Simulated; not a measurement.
# I(V) of Ag(100) / 3 layers LiH / Ag(100)

How much leaks through the barrier in Ag(100) / 3 layers LiH / Ag(100)?

Method: plane-wave DFT, PBE+D3(BJ), PAW files; relaxation of a short slab with its lowest layers held; PAW set soft_1, in the first sound run; inputs show where later runs differ.

## (1) The structure

The cell holds 14 atoms: 8 Ag, 3 H and 3 Li. Cell: a = 2.889 Å, b = 2.889 Å, c = 37.138 Å, α = 90.0°, β = 90.0°, γ = 90.0°. It derives from LiH and Ag. Vacuum lies along c.

Coordinates:

```cif
data_structure
_symmetry_space_group_name_H-M 'P 1'
_symmetry_Int_Tables_number 1
_cell_length_a 2.8894
_cell_length_b 2.8894
_cell_length_c 37.1384
_cell_angle_alpha 90.000
_cell_angle_beta 90.000
_cell_angle_gamma 90.000
_cell_volume 310.05
loop_
_atom_site_label
_atom_site_type_symbol
_atom_site_fract_x
_atom_site_fract_y
_atom_site_fract_z
_atom_site_occupancy
Ag1 Ag 0.50000 0.50000 0.16156 1
Ag2 Ag 0.00000 0.00000 0.21657 1
Ag3 Ag 0.50000 0.50000 0.27158 1
Ag4 Ag 0.00000 0.00000 0.32660 1
H5 H 0.00000 0.00000 0.40468 1
Li6 Li 0.50000 0.50000 0.40468 1
H7 H 0.50000 0.50000 0.45961 1
Li8 Li 0.00000 0.00000 0.45961 1
H9 H 0.00000 0.00000 0.51454 1
Li10 Li 0.50000 0.50000 0.51454 1
Ag11 Ag 0.00000 0.00000 0.59262 1
Ag12 Ag 0.50000 0.50000 0.64764 1
Ag13 Ag 0.00000 0.00000 0.70265 1
Ag14 Ag 0.50000 0.50000 0.75766 1
```

## (2) Relaxing the junction's middle

The distances at the junction aren't known in advance. A short slab of four layers a side finds them cheaply; its lowest layers are held. D3(BJ) dispersion is added in case the barrier binds weakly; it also acts between the metal's atoms, where it tends to overbind.

Input file input.yaml:

```yaml
crystal:
  lattice:
    - [2.8893797293, 0.0, 0.0]
    - [0.0, 2.8893797293, 0.0]
    - [0.0, 0.0, 37.138402506]
  atoms:
    - { symbol: Ag, position: [0.5, 0.5, 0.1615578376] }
    - { symbol: Ag, position: [0.0, 0.0, 0.2165709739] }
    - { symbol: Ag, position: [0.5, 0.5, 0.2715841102] }
    - { symbol: Ag, position: [0.0, 0.0, 0.3265972466] }
    - { symbol: H, position: [0.0, 0.0, 0.4046835347] }
    - { symbol: Li, position: [0.5, 0.5, 0.4046835347] }
    - { symbol: H, position: [0.5, 0.5, 0.4596105406] }
    - { symbol: Li, position: [0.0, 0.0, 0.4596105406] }
    - { symbol: H, position: [0.0, 0.0, 0.5145375465] }
    - { symbol: Li, position: [0.5, 0.5, 0.5145375465] }
    - { symbol: Ag, position: [0.0, 0.0, 0.5926238347] }
    - { symbol: Ag, position: [0.5, 0.5, 0.647636971] }
    - { symbol: Ag, position: [0.0, 0.0, 0.7026501073] }
    - { symbol: Ag, position: [0.5, 0.5, 0.7576632436] }
kpoints:
  mp_grid: { grid: [9, 9, 1] }
hamiltonian:
  xc: pbe
  dispersion: d3bj
  pseudopotentials: { kind: paw, paw: { folder: soft_1 } }
scf:
  occupations: { method: fermi_dirac, width: 0.1 }
relax:
  f_tol: 0.03
  max_steps: 80
  constraints: [{ sites: [0, 1] }]
output:
  write_potential: true
  write_density: true
  volumetric_format: npy
```

Started as:

```console
$ dft run input.yaml --threads 4 --pin off --max-ram 15360MiB --backend cpu --events-out ev --progress --plain --runs-dir out
```

Numbers of over 12 decimals in the logs are rounded to 6 here.

Output:

```text
Warning: crystal.symmetry: narrowed to the stabiliser of the relax constraints — unitary ops 16 → 8; lowered at sites 0, 1, 12, 13 (the operations that carried what is held of a site onto what its image site leaves free; the constrained walk keeps no symmetry that its constraints do not admit)
Engine: dft, aarch64-unknown-linux-gnu
Pseudopotentials: kind: paw
Pseudopotential: Ag, paw, valence charge 19, recommended cutoff 420 eV (normal), soft_1/Ag.paw
Pseudopotential: H, paw, valence charge 1, recommended cutoff 420 eV (normal), soft_1/H.paw
Pseudopotential: Li, paw, valence charge 3, recommended cutoff 420 eV (normal), soft_1/Li.paw
Functional definition: PBE
  parameter kappa = 0.804
  parameter beta = 0.066725
  exchange = pbe_x(kappa = kappa, mu = beta*pi^2/3)
  correlation = pbe_c(beta = beta)
Crystal: 14 atoms, lattice volume = 310.051 Å³
Basis set: ecut = 420 eV, 6033 PW (Γ), exchange–correlation on 40×40×500 points (8 copies of the dense FFT grid, shifted against one another)
Bands: 99, of which v1, the nominal top of the filled ones, is band 82 counted from 1 (81 counted from 0)
Symmetry: 8 space group operations
k-points: 15 of 81
Non-local potential: Ag, projectors of the file, l = 0: 3, l = 1: 2, l = 2: 2, l = 3: 1
Non-local potential: H, projectors of the file, l = 0: 2, l = 1: 1
Non-local potential: Li, projectors of the file, l = 0: 3, l = 1: 2, l = 2: 1
PAW form: soft (Blöchl's): semilocal exchange-correlation on the pseudo side does not see the compensation charge
PAW one-centre angular grid: Ag, 590 points (default); XC on 64 Gauss nodes
PAW one-centre angular grid: H, 110 points (default); XC on 64 Gauss nodes
PAW one-centre angular grid: Li, 110 points (default); XC on 96 Gauss nodes
Initial density: superposition of atomic densities (neutral atoms: chi_scale 0, normalization atom)
Initial wavefunctions: pseudopotential atomic-orbital guess
Functional: x = pbe(κ = 0.804, μ = 0.219515), c = pbe(β = 0.066725)
SCF iter   1: F=—  HF=-61397.168816 eV  |F-HF|=—  |Δ(HF+E_count)|=         —  Δρ=5.83e-2  dr2=8.61e1  ethr=3.10e-3  ⟨swp⟩=8.3  Hψ=6371  notcnv=0  defer=33
preconditioner: auto → LDOS  [metal: Δε(μ)=0.029 eV  Ē_g=7.396 eV  σ=0.100 eV  W_gap=0.07  n_scr=80 (ndim 8)  ℏωp=20.4 eV  f_vac=0.324  D(μ)=4.53/eV (n_scr^D=18)  β→1.0]
SCF iter   2: F=—  HF=-61395.355824 eV  |F-HF|=—  |Δ(HF+E_count)|=    1.81e0  Δρ=5.60e-2  dr2=1.76e1  ethr=3.10e-3  ⟨swp⟩=2.9  Hψ=3234  notcnv=0  defer=77
SCF iter   3: F=—  HF=-61392.650280 eV  |F-HF|=—  |Δ(HF+E_count)|=    2.71e0  Δρ=1.78e-2  dr2=4.40e0  ethr=3.10e-3  ⟨swp⟩=2.1  Hψ=3107  notcnv=0  defer=89
SCF iter   4: F=—  HF=-61392.179840 eV  |F-HF|=—  |Δ(HF+E_count)|=   4.70e-1  Δρ=4.20e-3  dr2=1.44e0  ethr=2.68e-3  ⟨swp⟩=2.1  Hψ=1850  notcnv=0  defer=85
SCF iter   5: F=—  HF=-61391.989489 eV  |F-HF|=—  |Δ(HF+E_count)|=   1.90e-1  Δρ=2.98e-3  dr2=8.74e-2  ethr=8.77e-4  ⟨swp⟩=2.7  Hψ=1833  notcnv=0  defer=98
SCF iter   6: F=—  HF=-61391.985633 eV  |F-HF|=—  |Δ(HF+E_count)|=   3.86e-3  Δρ=2.37e-3  dr2=3.40e-2  ethr=5.33e-5  ⟨swp⟩=2.0  Hψ=2542  notcnv=0  defer=102
SCF iter   7: F=—  HF=-61391.980535 eV  |F-HF|=—  |Δ(HF+E_count)|=   5.10e-3  Δρ=6.05e-4  dr2=3.62e-3  ethr=2.07e-5  ⟨swp⟩=2.1  Hψ=2145  notcnv=0  defer=102
SCF iter   8: F=—  HF=-61391.980131 eV  |F-HF|=—  |Δ(HF+E_count)|=   4.04e-4  Δρ=2.44e-4  dr2=2.01e-4  ethr=2.21e-6  ⟨swp⟩=2.1  Hψ=2030  notcnv=0  defer=102
SCF iter   9: F=—  HF=-61391.980131 eV  |F-HF|=—  |Δ(HF+E_count)|=   7.13e-8  Δρ=6.80e-5  dr2=3.02e-5  ethr=1.23e-7  ⟨swp⟩=2.0  Hψ=2257  notcnv=0  defer=102
SCF iter  10: F=-61391.980137 eV  HF=-61391.980137 eV  |F-HF|=6.13e-7  |Δ(HF+E_count)|=   6.29e-6  Δρ=2.65e-5  dr2=3.29e-6  ethr=1.37e-8  ⟨swp⟩=11.1  Hψ=12996  notcnv=0
SCF 1 converged in 10 iterations: F = -61391.980137 eV  dr2 = 3.29e-6
  greatest PAW one-centre occupation: 1.001 electrons in one spin orbital (limit 2), on the Ag atom at site 2 (counted from 0), in its partial waves of l = 0
relax step   1: F+E_penalty+E_count = -61391.98013688 eV  Δ(F+E_penalty+E_count) = +0.000e0 eV  max|allowed force component| = 3.416e-1 eV/Å  Δτ_max = 0.0000 Å  (10 SCF iters, dr2 threshold 2.25e-5 eV, accepted)
Initial density: handed on by an earlier stage of this run
Initial wavefunctions: those handed on with the density
iter 1 solved again at ethr=6.90e-5 eV; its pass at ethr=3.10e-3 eV (dr2=1.13e-1 eV) is discarded
SCF iter   1: F=—  HF=-61392.126444 eV  |F-HF|=—  |Δ(HF+E_count)|=         —  Δρ=4.81e-3  dr2=1.21e-1  ethr=6.90e-5  ⟨swp⟩=1.2  Hψ=5241  notcnv=0  defer=98
preconditioner: auto → LDOS  [metal: Δε(μ)=0.078 eV  Ē_g=8.836 eV  σ=0.100 eV  W_gap=0.19  n_scr=80 (ndim 8)  ℏωp=20.4 eV  f_vac=0.324  D(μ)=2.14/eV (n_scr^D=12)  β→1.0]
SCF iter   2: F=—  HF=-61392.111195 eV  |F-HF|=—  |Δ(HF+E_count)|=   1.52e-2  Δρ=3.53e-3  dr2=6.59e-2  ethr=6.90e-5  ⟨swp⟩=2.1  Hψ=2641  notcnv=0  defer=98
SCF iter   3: F=—  HF=-61392.096102 eV  |F-HF|=—  |Δ(HF+E_count)|=   1.51e-2  Δρ=6.80e-4  dr2=1.85e-3  ethr=4.02e-5  ⟨swp⟩=2.0  Hψ=2381  notcnv=0  defer=100
SCF iter   4: F=—  HF=-61392.095755 eV  |F-HF|=—  |Δ(HF+E_count)|=   3.47e-4  Δρ=5.40e-4  dr2=9.10e-4  ethr=1.13e-6  ⟨swp⟩=2.7  Hψ=2715  notcnv=0  defer=100
SCF iter   5: F=—  HF=-61392.095543 eV  |F-HF|=—  |Δ(HF+E_count)|=   2.12e-4  Δρ=1.23e-4  dr2=9.98e-5  ethr=5.55e-7  ⟨swp⟩=2.0  Hψ=2028  notcnv=0  defer=100
SCF iter   6: F=—  HF=-61392.095534 eV  |F-HF|=—  |Δ(HF+E_count)|=   9.56e-6  Δρ=4.47e-5  dr2=1.13e-5  ethr=6.09e-8  ⟨swp⟩=2.1  Hψ=2122  notcnv=0  defer=100
SCF iter   7: F=-61392.095532 eV  HF=-61392.095533 eV  |F-HF|=6.94e-7  |Δ(HF+E_count)|=   9.18e-7  Δρ=1.11e-5  dr2=9.02e-7  ethr=4.45e-9  ⟨swp⟩=10.5  Hψ=11401  notcnv=0
SCF 2 converged in 7 iterations: F = -61392.095532 eV  dr2 = 9.02e-7
  Residual-converged pass: ⟨swp⟩=1.0  Hψ=1545  notcnv=0  max |occ|·‖R‖ = 7.1e-9 eV (tolerance 1.0e-8 eV)  dr2=9.02e-7  dr2_onsite=2.74e-8  max |Δocc| = 1.7e-11
  greatest PAW one-centre occupation: 1.001 electrons in one spin orbital (limit 2), on the Ag atom at site 12 (counted from 0), in its partial waves of l = 0
relax step   2: F+E_penalty+E_count = -61392.09553194 eV  Δ(F+E_penalty+E_count) = -1.154e-1 eV  max|allowed force component| = 1.650e-1 eV/Å  Δτ_max = 0.1946 Å  (7 SCF iters, dr2 threshold 7.29e-6 eV, accepted)
SCF iter   1: F=—  HF=-61392.252022 eV  |F-HF|=—  |Δ(HF+E_count)|=         —  Δρ=6.11e-3  dr2=2.31e-1  ethr=1.01e-3  ⟨swp⟩=6.3  Hψ=3858  notcnv=0  defer=94
preconditioner: auto → LDOS  [metal: Δε(μ)=0.035 eV  Ē_g=8.801 eV  σ=0.100 eV  W_gap=0.09  n_scr=80 (ndim 8)  ℏωp=20.4 eV  f_vac=0.328  D(μ)=2.17/eV (n_scr^D=12)  β→1.0]
[...]
SCF iter   6: F=—  HF=-61392.196180 eV  |F-HF|=—  |Δ(HF+E_count)|=   2.21e-6  Δρ=5.19e-5  dr2=1.23e-5  ethr=4.75e-8  ⟨swp⟩=2.0  Hψ=2054  notcnv=0  defer=101
SCF iter   7: F=-61392.196179 eV  HF=-61392.196179 eV  |F-HF|=9.12e-7  |Δ(HF+E_count)|=   4.23e-7  Δρ=1.13e-5  dr2=1.48e-6  ethr=1.04e-9  ⟨swp⟩=9.1  Hψ=11704  notcnv=0
SCF 3 converged in 7 iterations: F = -61392.196179 eV  dr2 = 1.48e-6
relax step   3: F+E_penalty+E_count = -61392.19617855 eV  Δ(F+E_penalty+E_count) = -1.006e-1 eV  max|allowed force component| = 1.374e-1 eV/Å  Δτ_max = 0.1950 Å  (7 SCF iters, dr2 threshold 1.70e-6 eV, accepted)
[... from here on, the SCF cycles and remarks between the steps are left out ...]
relax step   4: F+E_penalty+E_count = -61392.29069400 eV  Δ(F+E_penalty+E_count) = -9.452e-2 eV  max|allowed force component| = 1.491e-1 eV/Å  Δτ_max = 0.1951 Å  (7 SCF iters, dr2 threshold 4.40e-6 eV, accepted)
relax step   5: F+E_penalty+E_count = -61392.36892902 eV  Δ(F+E_penalty+E_count) = -7.824e-2 eV  max|allowed force component| = 1.436e-1 eV/Å  Δτ_max = 0.1951 Å  (7 SCF iters, dr2 threshold 1.54e-5 eV, accepted)
relax step   6: F+E_penalty+E_count = -61392.40411440 eV  Δ(F+E_penalty+E_count) = -3.519e-2 eV  max|allowed force component| = 2.386e-1 eV/Å  Δτ_max = 0.1955 Å  (7 SCF iters, dr2 threshold 1.91e-5 eV, accepted)
relax step   7: F+E_penalty+E_count = -61392.45965298 eV  Δ(F+E_penalty+E_count) = -5.554e-2 eV  max|allowed force component| = 2.253e-1 eV/Å  Δτ_max = 0.1933 Å  (6 SCF iters, dr2 threshold 5.28e-5 eV, accepted)
relax step   8: F+E_penalty+E_count = -61392.52237345 eV  Δ(F+E_penalty+E_count) = -6.272e-2 eV  max|allowed force component| = 1.651e-1 eV/Å  Δτ_max = 0.2000 Å  (7 SCF iters, dr2 threshold 4.53e-5 eV, accepted)
relax step   9: F+E_penalty+E_count = -61392.57809423 eV  Δ(F+E_penalty+E_count) = -5.572e-2 eV  max|allowed force component| = 6.843e-2 eV/Å  Δτ_max = 0.1976 Å  (7 SCF iters, dr2 threshold 1.47e-5 eV, accepted)
relax step  10: F+E_penalty+E_count = -61392.62960678 eV  Δ(F+E_penalty+E_count) = -5.151e-2 eV  max|allowed force component| = 5.715e-2 eV/Å  Δτ_max = 0.1967 Å  (9 SCF iters, accepted)
relax step  11: F+E_penalty+E_count = -61392.67066725 eV  Δ(F+E_penalty+E_count) = -4.106e-2 eV  max|allowed force component| = 1.130e-1 eV/Å  Δτ_max = 0.1943 Å  (9 SCF iters, accepted)
relax step  12: F+E_penalty+E_count = -61392.68664727 eV  Δ(F+E_penalty+E_count) = -1.598e-2 eV  max|allowed force component| = 2.076e-1 eV/Å  Δτ_max = 0.1942 Å  (7 SCF iters, dr2 threshold 8.91e-6 eV, accepted)
relax step  13: F+E_penalty+E_count = -61392.71544371 eV  Δ(F+E_penalty+E_count) = -2.880e-2 eV  max|allowed force component| = 8.884e-2 eV/Å  Δτ_max = 0.1941 Å  (7 SCF iters, dr2 threshold 4.31e-5 eV, accepted)
relax step  14: F+E_penalty+E_count = -61392.71755031 eV  Δ(F+E_penalty+E_count) = -2.107e-3 eV  max|allowed force component| = 1.563e-1 eV/Å  Δτ_max = 0.1940 Å  (8 SCF iters, dr2 threshold 1.45e-6 eV, accepted)
relax step  15: F+E_penalty+E_count = -61392.72196453 eV  Δ(F+E_penalty+E_count) = -4.414e-3 eV  max|allowed force component| = 1.611e-2 eV/Å  Δτ_max = 0.0352 Å  (6 SCF iters, dr2 threshold 4.47e-6 eV, accepted)
iter 1 solved again at ethr=9.33e-10 eV; its pass at ethr=3.10e-3 eV (dr2=1.53e-6 eV) is discarded
SCF iter   1: F=—  HF=-61392.721875 eV  |F-HF|=—  |Δ(HF+E_count)|=         —  Δρ=1.03e-5  dr2=1.53e-6  ethr=9.33e-10  ⟨swp⟩=1.0  Hψ=3540  notcnv=0  defer=98
preconditioner: auto → LDOS  [metal: Δε(μ)=0.087 eV  Ē_g=9.015 eV  σ=0.100 eV  W_gap=0.21  n_scr=80 (ndim 8)  ℏωp=20.4 eV  f_vac=0.381  D(μ)=3.41/eV (n_scr^D=16)  β→1.0]
SCF iter   2: F=—  HF=-61392.721966 eV  |F-HF|=—  |Δ(HF+E_count)|=   9.04e-5  Δρ=8.60e-6  dr2=2.40e-7  ethr=9.33e-10  ⟨swp⟩=2.1  Hψ=2397  notcnv=0  defer=98
SCF iter   3: F=-61392.721966 eV  HF=-61392.721966 eV  |F-HF|=5.65e-8  |Δ(HF+E_count)|=   3.22e-8  Δρ=2.99e-6  dr2=6.83e-8  ethr=6.10e-11  ⟨swp⟩=9.3  Hψ=9891  notcnv=0
SCF 16 converged in 3 iterations: F = -61392.721966 eV  dr2 = 6.83e-8
relax step  16: F+E_penalty+E_count = -61392.72196582 eV  Δ(F+E_penalty+E_count) = -1.284e-6 eV  max|allowed force component| = 1.613e-2 eV/Å  Δτ_max = 0.0000 Å  (3 SCF iters, accepted)
NSCF: frozen V_eff on 15 k-points
the band table was solved once a step of the walk had ended and its energy, with any forces and stress, was formed, with the checks that follow a solve (7628 applications of the Hamiltonian). They found nothing against the state; the energy, forces and stress were not computed again (output.eigenvalues in the input reference)
SCF converged after 3 iterations
Free energy (F): -61392.721966 eV
Harris-Foulkes:  -61392.721966 eV  (|F-HF|=5.65e-8)
Internal energy: -61392.617318 eV  (E = F + TS)
E sigma→0 (E₀):  -61392.669642 eV
Entropy (-TS):   -0.104647 eV (-7.475 meV/atom)
Fermi energy:    6.423698 eV
--- Per-component energies (eV) ---
  E_band       = -3779.137642
  E_kinetic    = 3833.481191
  E_local      = -253976.724214  (includes V_loc(G=0)·N_el)
  E_nonlocal   = 197.088059
  E_hartree    = 125952.646757
  E_xc         = -1326.515516
  E_vxc        = -1680.337495  (∫ρ·V_xc dr)
  E_paw        = -31718.352203  (= ΣΔE_a)
  E_vpaw       = -4057.948100  (= ΣTr[D̂ρ^β])
  E_aug_tail   = 0.001162  (compensation charges beyond the density's cutoff)
  E_ewald      = 95650.757774
  E_disp       = -5.000329  (pairwise vdW)
  E_smearing   = -0.104647  (= −TS)
  E_closure    = 0.000000  (closes the sum)
  Σ components = -61392.721966   (vs F -61392.721966, Δ=0.00e0)
--- Forces (eV/Å), atoms counted from 1 ---
  atom   1  Ag     0.00000000    -0.00000000     0.01115232
  atom   2  Ag    -0.00000000    -0.00000000    -0.01399927
  atom   3  Ag    -0.00000000    -0.00000000    -0.00500598
  atom   4  Ag     0.00000000     0.00000000     0.00364052
  atom   5  H      0.00000000     0.00000000     0.00316235
  atom   6  Li     0.00000000     0.00000000     0.00242168
  atom   7  H      0.00000000    -0.00000000     0.00043535
  atom   8  Li    -0.00000000     0.00000000    -0.01095799
  atom   9  H      0.00000000    -0.00000000     0.01613289
  atom  10  Li    -0.00000000     0.00000000    -0.00372551
  atom  11  Ag    -0.00000000    -0.00000000    -0.00034984
  atom  12  Ag    -0.00000000     0.00000000    -0.00159980
  atom  13  Ag    -0.00000000     0.00000000    -0.00409729
  atom  14  Ag     0.00000000     0.00000000     0.00282187
  max |Σ_I F_I| component: 3.13e-5 eV/Å
--- Band table (eV; the first three rows and the last of 15) ---
  k-point 0: bands = [... 78 lower, 3.3827, 3.3827, 3.3835, 3.3835, 4.0442, 4.5338, 6.3686, 6.9593, ... 13 higher]
  k-point 1: bands = [... 78 lower, 3.2819, 3.2822, 3.4198, 3.4206, 4.4641, 4.9203, 6.6957, 7.3189, ... 13 higher]
  k-point 2: bands = [... 78 lower, 3.3501, 3.4009, 3.4020, 3.6060, 5.2034, 5.5729, 7.5323, 8.0393, ... 13 higher]
  k-point 14: bands = [... 78 lower, 7.4761, 7.4808, 7.5664, 8.2719, 8.3985, 8.9968, 9.0224, 9.5125, ... 13 higher]
--- Relaxed structure (16 steps of the walk, 16 accepted, 0 SCFs on fresh bases) ---
  F+E_penalty+E_count = -61392.72196582 eV   max|allowed force component| = 1.613e-2 eV/Å
  atoms:
    - { symbol: Ag, position: [0.500000, 0.500000, 0.161558] }
    - { symbol: Ag, position: [0.0, 0.0, 0.216571] }
    - { symbol: Ag, position: [0.500000, 0.500000, 0.271996] }
    - { symbol: Ag, position: [3.354125938131225e-19, 0, 0.326732] }
    - { symbol: H, position: [-6.302690433588308e-17, 0, 0.379445] }
    - { symbol: Li, position: [0.500000, 0.500000, 0.378565] }
    - { symbol: H, position: [0.500000, 0.500000, 0.430992] }
    - { symbol: Li, position: [-7.130361677443909e-17, 0, 0.431058] }
    - { symbol: H, position: [-8.016196914484495e-17, 0.0, 0.482438] }
    - { symbol: Li, position: [0.500000, 0.500000, 0.483472] }
    - { symbol: Ag, position: [-1.4310896536881943e-16, 0.0, 0.535318] }
    - { symbol: Ag, position: [0.500000, 0.500000, 0.590128] }
    - { symbol: Ag, position: [-1.425008331446075e-16, 0, 0.645588] }
    - { symbol: Ag, position: [0.500000, 0.500000, 0.700482] }
```

It took 3.7 min on 4 threads of Arm Neoverse V1, shared host; peak memory 1 GiB.

Step by step:

```
step  energy less that of the first step (eV)  largest force component (eV/Å)
   1                                   0.0000                          0.3416
   2                                  -0.1154                          0.1650
   3                                  -0.2160                          0.1374
   4                                  -0.3106                          0.1491
   5                                  -0.3888                          0.1436
   6                                  -0.4240                          0.2386
   7                                  -0.4795                          0.2253
   8                                  -0.5422                          0.1651
   9                                  -0.5980                          0.0684
  10                                  -0.6495                          0.0571
  11                                  -0.6905                          0.1130
  12                                  -0.7065                          0.2076
  13                                  -0.7353                          0.0888
  14                                  -0.7374                          0.1563
  15                                  -0.7418                          0.0161
  16                                  -0.7418                          0.0161
```

The atoms that moved most (Å):

```
atom     dx     dy      dz  length
Ag12  0.000  0.000  -2.136   2.136
Ag11  0.000  0.000  -2.128   2.128
Ag14  0.000  0.000  -2.124   2.124
Ag13  0.000  0.000  -2.119   2.119
  H9  0.000  0.000  -1.192   1.192
Li10  0.000  0.000  -1.154   1.154
  H7  0.000  0.000  -1.063   1.063
 Li8  0.000  0.000  -1.060   1.060
```

The relaxed structure:

```cif
data_structure
_symmetry_space_group_name_H-M 'P 1'
_symmetry_Int_Tables_number 1
_cell_length_a 2.8894
_cell_length_b 2.8894
_cell_length_c 37.1384
_cell_angle_alpha 90.000
_cell_angle_beta 90.000
_cell_angle_gamma 90.000
_cell_volume 310.05
loop_
_atom_site_label
_atom_site_type_symbol
_atom_site_fract_x
_atom_site_fract_y
_atom_site_fract_z
_atom_site_occupancy
Ag1 Ag 0.50000 0.50000 0.16156 1
Ag2 Ag 0.00000 0.00000 0.21657 1
Ag3 Ag 0.50000 0.50000 0.27200 1
Ag4 Ag 0.00000 0.00000 0.32673 1
H5 H 0.00000 0.00000 0.37945 1
Li6 Li 0.50000 0.50000 0.37857 1
H7 H 0.50000 0.50000 0.43099 1
Li8 Li 0.00000 0.00000 0.43106 1
H9 H 0.00000 0.00000 0.48244 1
Li10 Li 0.50000 0.50000 0.48347 1
Ag11 Ag 0.00000 0.00000 0.53532 1
Ag12 Ag 0.50000 0.50000 0.59013 1
Ag13 Ag 0.00000 0.00000 0.64559 1
Ag14 Ag 0.50000 0.50000 0.70048 1
```

Numbers from this step:

* free energy: -61392.7220 eV
* energy at zero smearing: -61392.6696 eV
* Fermi energy: 6.424 eV

One spacing between layers goes from 2.90 Å at the start to 1.93 Å. The largest force component on a free atom ends at 0.016 eV/Å, under the tolerance of 0.03, after 16 steps.

[end of part 1 of 2]

[Logs are printed without paths, hosts, clocks, repeated set-up lines and the standing remarks that a program may print on its own settings, such as how far it seeks lower states.]

[Hosts, paths, dates, database ids (printed as entryN), source tags and the programs' standing remarks are cut or masked in the printed files.]
